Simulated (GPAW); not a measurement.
**1 ML Cr on Au(111), fcc site, 3 substrate layers: parallel, opposed and spinless runs**

A self-consistent run ends on one state, which hangs on the start. Several orders of 1 ML Cr on Au(111), fcc site, 3 substrate layers are started in GPAW and their energies compared.

Method: PBE; plane waves with GPAW's PAW setups, scalar-relativistic, in GPAW 26.7.0.

Most raw output is cut from this account.

**1. Set-up**

The cell holds 4 atoms: 3 Au and 1 Cr. Its edges and angles: a = 2.878 Å, b = 2.878 Å, c = 20.852 Å, α = 90.0°, β = 90.0°, γ = 120.0°. pseudomorphic film on the substrate's lattice, hard-sphere layer spacings, unrelaxed, 14 A of vacuum. Vacuum lies along c.

Structure file:

```
Au Cr
1.0
     2.87792    0.00000    0.00000
    -1.43896    2.49236    0.00000
     0.00000    0.00000   20.85183
Au Cr
3 1
Direct
  0.00000 0.00000 0.33570
  0.66667 0.33333 0.44839
  0.33333 0.66667 0.56108
  0.00000 0.00000 0.66430
```

**2. Run 1 (ferro +)**

Parallel moments need no larger cell; this start tests for a ferromagnetic state only.

File order1.py:

```python
import json
import numpy as np
from ase import Atoms
from ase.parallel import paropen, parprint
from gpaw import GPAW

atoms = Atoms(['Au', 'Au', 'Au', 'Cr'],
    cell=[[2.877925, 0.0, 0.0],
         [-1.438962, 2.492356, 0.0],
         [0.0, 0.0, 20.851825]],
    scaled_positions=[[0.0, 0.0, 0.335702],
         [0.666667, 0.333333, 0.448393],
         [0.333333, 0.666667, 0.561084],
         [0.0, 0.0, 0.664298]],
    pbc=True,
    magmoms=[0.0, 0.0, 0.0, 2.5])
atoms.calc = GPAW(mode={'name': 'pw', 'ecut': 500},
    xc='PBE',
    kpts={'size': (14, 14, 1), 'gamma': True},
    occupations={'name': 'fermi-dirac', 'width': 0.05},
    convergence={'density': 1e-05, 'energy': 1e-05},
    maxiter=250,
    symmetry={'tolerance': 1e-4},
    txt='order1.txt')
e = atoms.get_potential_energy(force_consistent=True)
res = {'free_energy': e, 'energy_sigma0': atoms.get_potential_energy(), 'fermi_energy': atoms.calc.get_fermi_level()}
res['moments'] = atoms.get_magnetic_moments().tolist()
res['total'] = atoms.get_magnetic_moment()
parprint('site moments (muB):', np.round(res['moments'], 3))
parprint(f"total moment: {res['total']:.3f} muB")
parprint(f'free energy: {e:.6f} eV')
atoms.calc.write('order1.gpw')
with paropen('results.json', 'w') as f:
    json.dump(res, f)
```

Command:

```sh
> OMP_NUM_THREADS=1 mpirun -n 4 gpaw python order1.py > order1.log
```

Run time: 55 s. Hardware: 4 MPI ranks of Arm Neoverse V1, shared host; peak memory 0.94 GiB.

Spin moment in the augmentation sphere by atom:

| atom | spin moment in the augmentation sphere (μB) |
| --- | --- |
| Au1 | -0.02 |
| Au2 | -0.02 |
| Au3 | 0.08 |
| Cr4 | 3.22 |

Read from the output:

```
magnetization : 3.923 μB
final state   : ferromagnetic
```

After 25 cycles the largest moment stands at 3.22 μB.

**3. Start 2: antiferro q=(0,1/2,0) +-**

An opposed order shows whether the pairs that it reverses prefer unlike signs.

This order needs a doubled cell of 8 atoms. Its mesh is chosen so that both cells sample the same points.

File order2.py:

```python
import json
import numpy as np
from ase import Atoms
from ase.parallel import paropen, parprint
from gpaw import GPAW

atoms = Atoms(['Au', 'Au', 'Au', 'Au', 'Au', 'Au', 'Cr', 'Cr'],
    cell=[[2.877925, 0.0, 0.0],
         [-2.877924, 4.984712, 0.0],
         [0.0, 0.0, 20.851825]],
    scaled_positions=[[0.0, 0.0, 0.335702],
         [0.0, 0.5, 0.335702],
         [0.666667, 0.1666665, 0.448393],
         [0.666667, 0.6666665, 0.448393],
         [0.333333, 0.3333335, 0.561084],
         [0.333333, 0.8333335, 0.561084],
         [0.0, 0.0, 0.664298],
         [0.0, 0.5, 0.664298]],
    pbc=True,
    magmoms=[0.0, 0.0, 0.0, 0.0, 0.0, 0.0, 2.5, -2.5])
atoms.calc = GPAW(mode={'name': 'pw', 'ecut': 500},
    xc='PBE',
    kpts={'size': (14, 7, 1), 'gamma': True},
    occupations={'name': 'fermi-dirac', 'width': 0.05},
    convergence={'density': 1e-05, 'energy': 1e-05},
    maxiter=250,
    symmetry={'tolerance': 1e-4},
    txt='order2.txt')
e = atoms.get_potential_energy(force_consistent=True)
res = {'free_energy': e, 'energy_sigma0': atoms.get_potential_energy(), 'fermi_energy': atoms.calc.get_fermi_level()}
res['moments'] = atoms.get_magnetic_moments().tolist()
res['total'] = atoms.get_magnetic_moment()
parprint('site moments (muB):', np.round(res['moments'], 3))
parprint(f"total moment: {res['total']:.3f} muB")
parprint(f'free energy: {e:.6f} eV')
atoms.calc.write('order2.gpw')
with paropen('results.json', 'w') as f:
    json.dump(res, f)
```

Command:

```sh
> OMP_NUM_THREADS=1 mpirun -n 4 gpaw python order2.py > order2.log
```

The job ended after 7.9 min (4 MPI ranks; peak memory 1.9 GiB).

Spin moment in the augmentation sphere by atom:

| atom | spin moment in the augmentation sphere (μB) |
| --- | --- |
| Au1 | 0.00 |
| Au2 | 0.00 |
| Au3 | 0.01 |
| Au4 | -0.01 |
| Au5 | -0.03 |
| Au6 | 0.03 |
| Cr7 | 3.39 |
| Cr8 | -3.39 |

This step gave:

| Item | Value |
| --- | --- |
| magnetization | 0 μB |
| final state | antiferromagnetic |

It lies 432 meV a seeded atom under the first start, and its largest moment is 3.39 μB against 3.22 μB.

**4. Start 3: no spin polarisation**

A run without seeds gives the energy of the state without moments.

File nospin.py:

```python
import json
import numpy as np
from ase import Atoms
from ase.parallel import paropen, parprint
from gpaw import GPAW

atoms = Atoms(['Au', 'Au', 'Au', 'Cr'],
    cell=[[2.877925, 0.0, 0.0],
         [-1.438962, 2.492356, 0.0],
         [0.0, 0.0, 20.851825]],
    scaled_positions=[[0.0, 0.0, 0.335702],
         [0.666667, 0.333333, 0.448393],
         [0.333333, 0.666667, 0.561084],
         [0.0, 0.0, 0.664298]],
    pbc=True)
atoms.calc = GPAW(mode={'name': 'pw', 'ecut': 500},
    xc='PBE',
    kpts={'size': (14, 14, 1), 'gamma': True},
    occupations={'name': 'fermi-dirac', 'width': 0.05},
    convergence={'density': 1e-05, 'energy': 1e-05},
    maxiter=250,
    symmetry={'tolerance': 1e-4},
    txt='nospin.txt')
e = atoms.get_potential_energy(force_consistent=True)
res = {'free_energy': e, 'energy_sigma0': atoms.get_potential_energy(), 'fermi_energy': atoms.calc.get_fermi_level()}
parprint(f'free energy: {e:.6f} eV')
atoms.calc.write('nospin.gpw')
with paropen('results.json', 'w') as f:
    json.dump(res, f)
```

Command:

```sh
> OMP_NUM_THREADS=1 mpirun -n 4 gpaw python nospin.py > nospin.log
```

Wall time 22 s (4 MPI ranks); peak memory 0.81 GiB.

Read from the output:

| Quantity | Value |
| --- | --- |
| final state | non-magnetic (no spin polarisation) |

It lies 624 meV a seeded atom over the first start.

**5. The states side by side**

These are free energies at a smearing of 0.05 eV, so its entropy term is in the differences. They are divided by the number of seeded atoms, so that cells of unlike size compare. Wavevectors q in the names are fractions of the reciprocal vectors of the first run's cell.

Orders:

| start | final state | typed order kept | energy over the lowest (meV a seeded atom) | largest site moment (μB) | net moment (μB a primitive cell) | mesh matched | CPU time (s) |
| --- | --- | --- | --- | --- | --- | --- | --- |
| ferro + | ferromagnetic | yes | 432 | 3.222 | 3.923 | yes | 219.2 |
| antiferro q=(0,1/2,0) +- | antiferromagnetic | yes | 0 | 3.388 | 0 | yes | 1903 |
| no spin polarisation | non-magnetic | - | 1056 | 0 | 0 | yes | 86.73 |

**6. Outcome**

```json
{"lowest state found": "antiferromagnetic (typed antiferro q=(0,1/2,0) +-)", "largest site moment": "3.39 μB", "next state": "ferromagnetic, 432 meV a seeded atom higher", "energy gained by spin polarisation": "1056 meV a seeded atom"}
```

**Reading.** The lowest state found is antiferromagnetic, reached from the start antiferro q=(0,1/2,0) +-, with moments up to 3.39 μB. The next state costs 432 meV a seeded atom. Only 3 starts are shown; other collinear patterns, canted and longer-period orders are not.

[Logs and program files are shortened in this print: banners, set-up blocks, solver, clock and traceback lines can be left out without a mark of their own.]

[Logs are printed without paths, hosts, clocks, repeated set-up lines and the standing remarks that a program may print on its own settings, such as how far it seeks lower states.]

[Hosts, paths, dates, database ids (printed as entryN), source tags and the programs' standing remarks are cut or masked in the printed files.]

[Where a cell is said to come from a database of computed structures, the database is the Materials Project.]
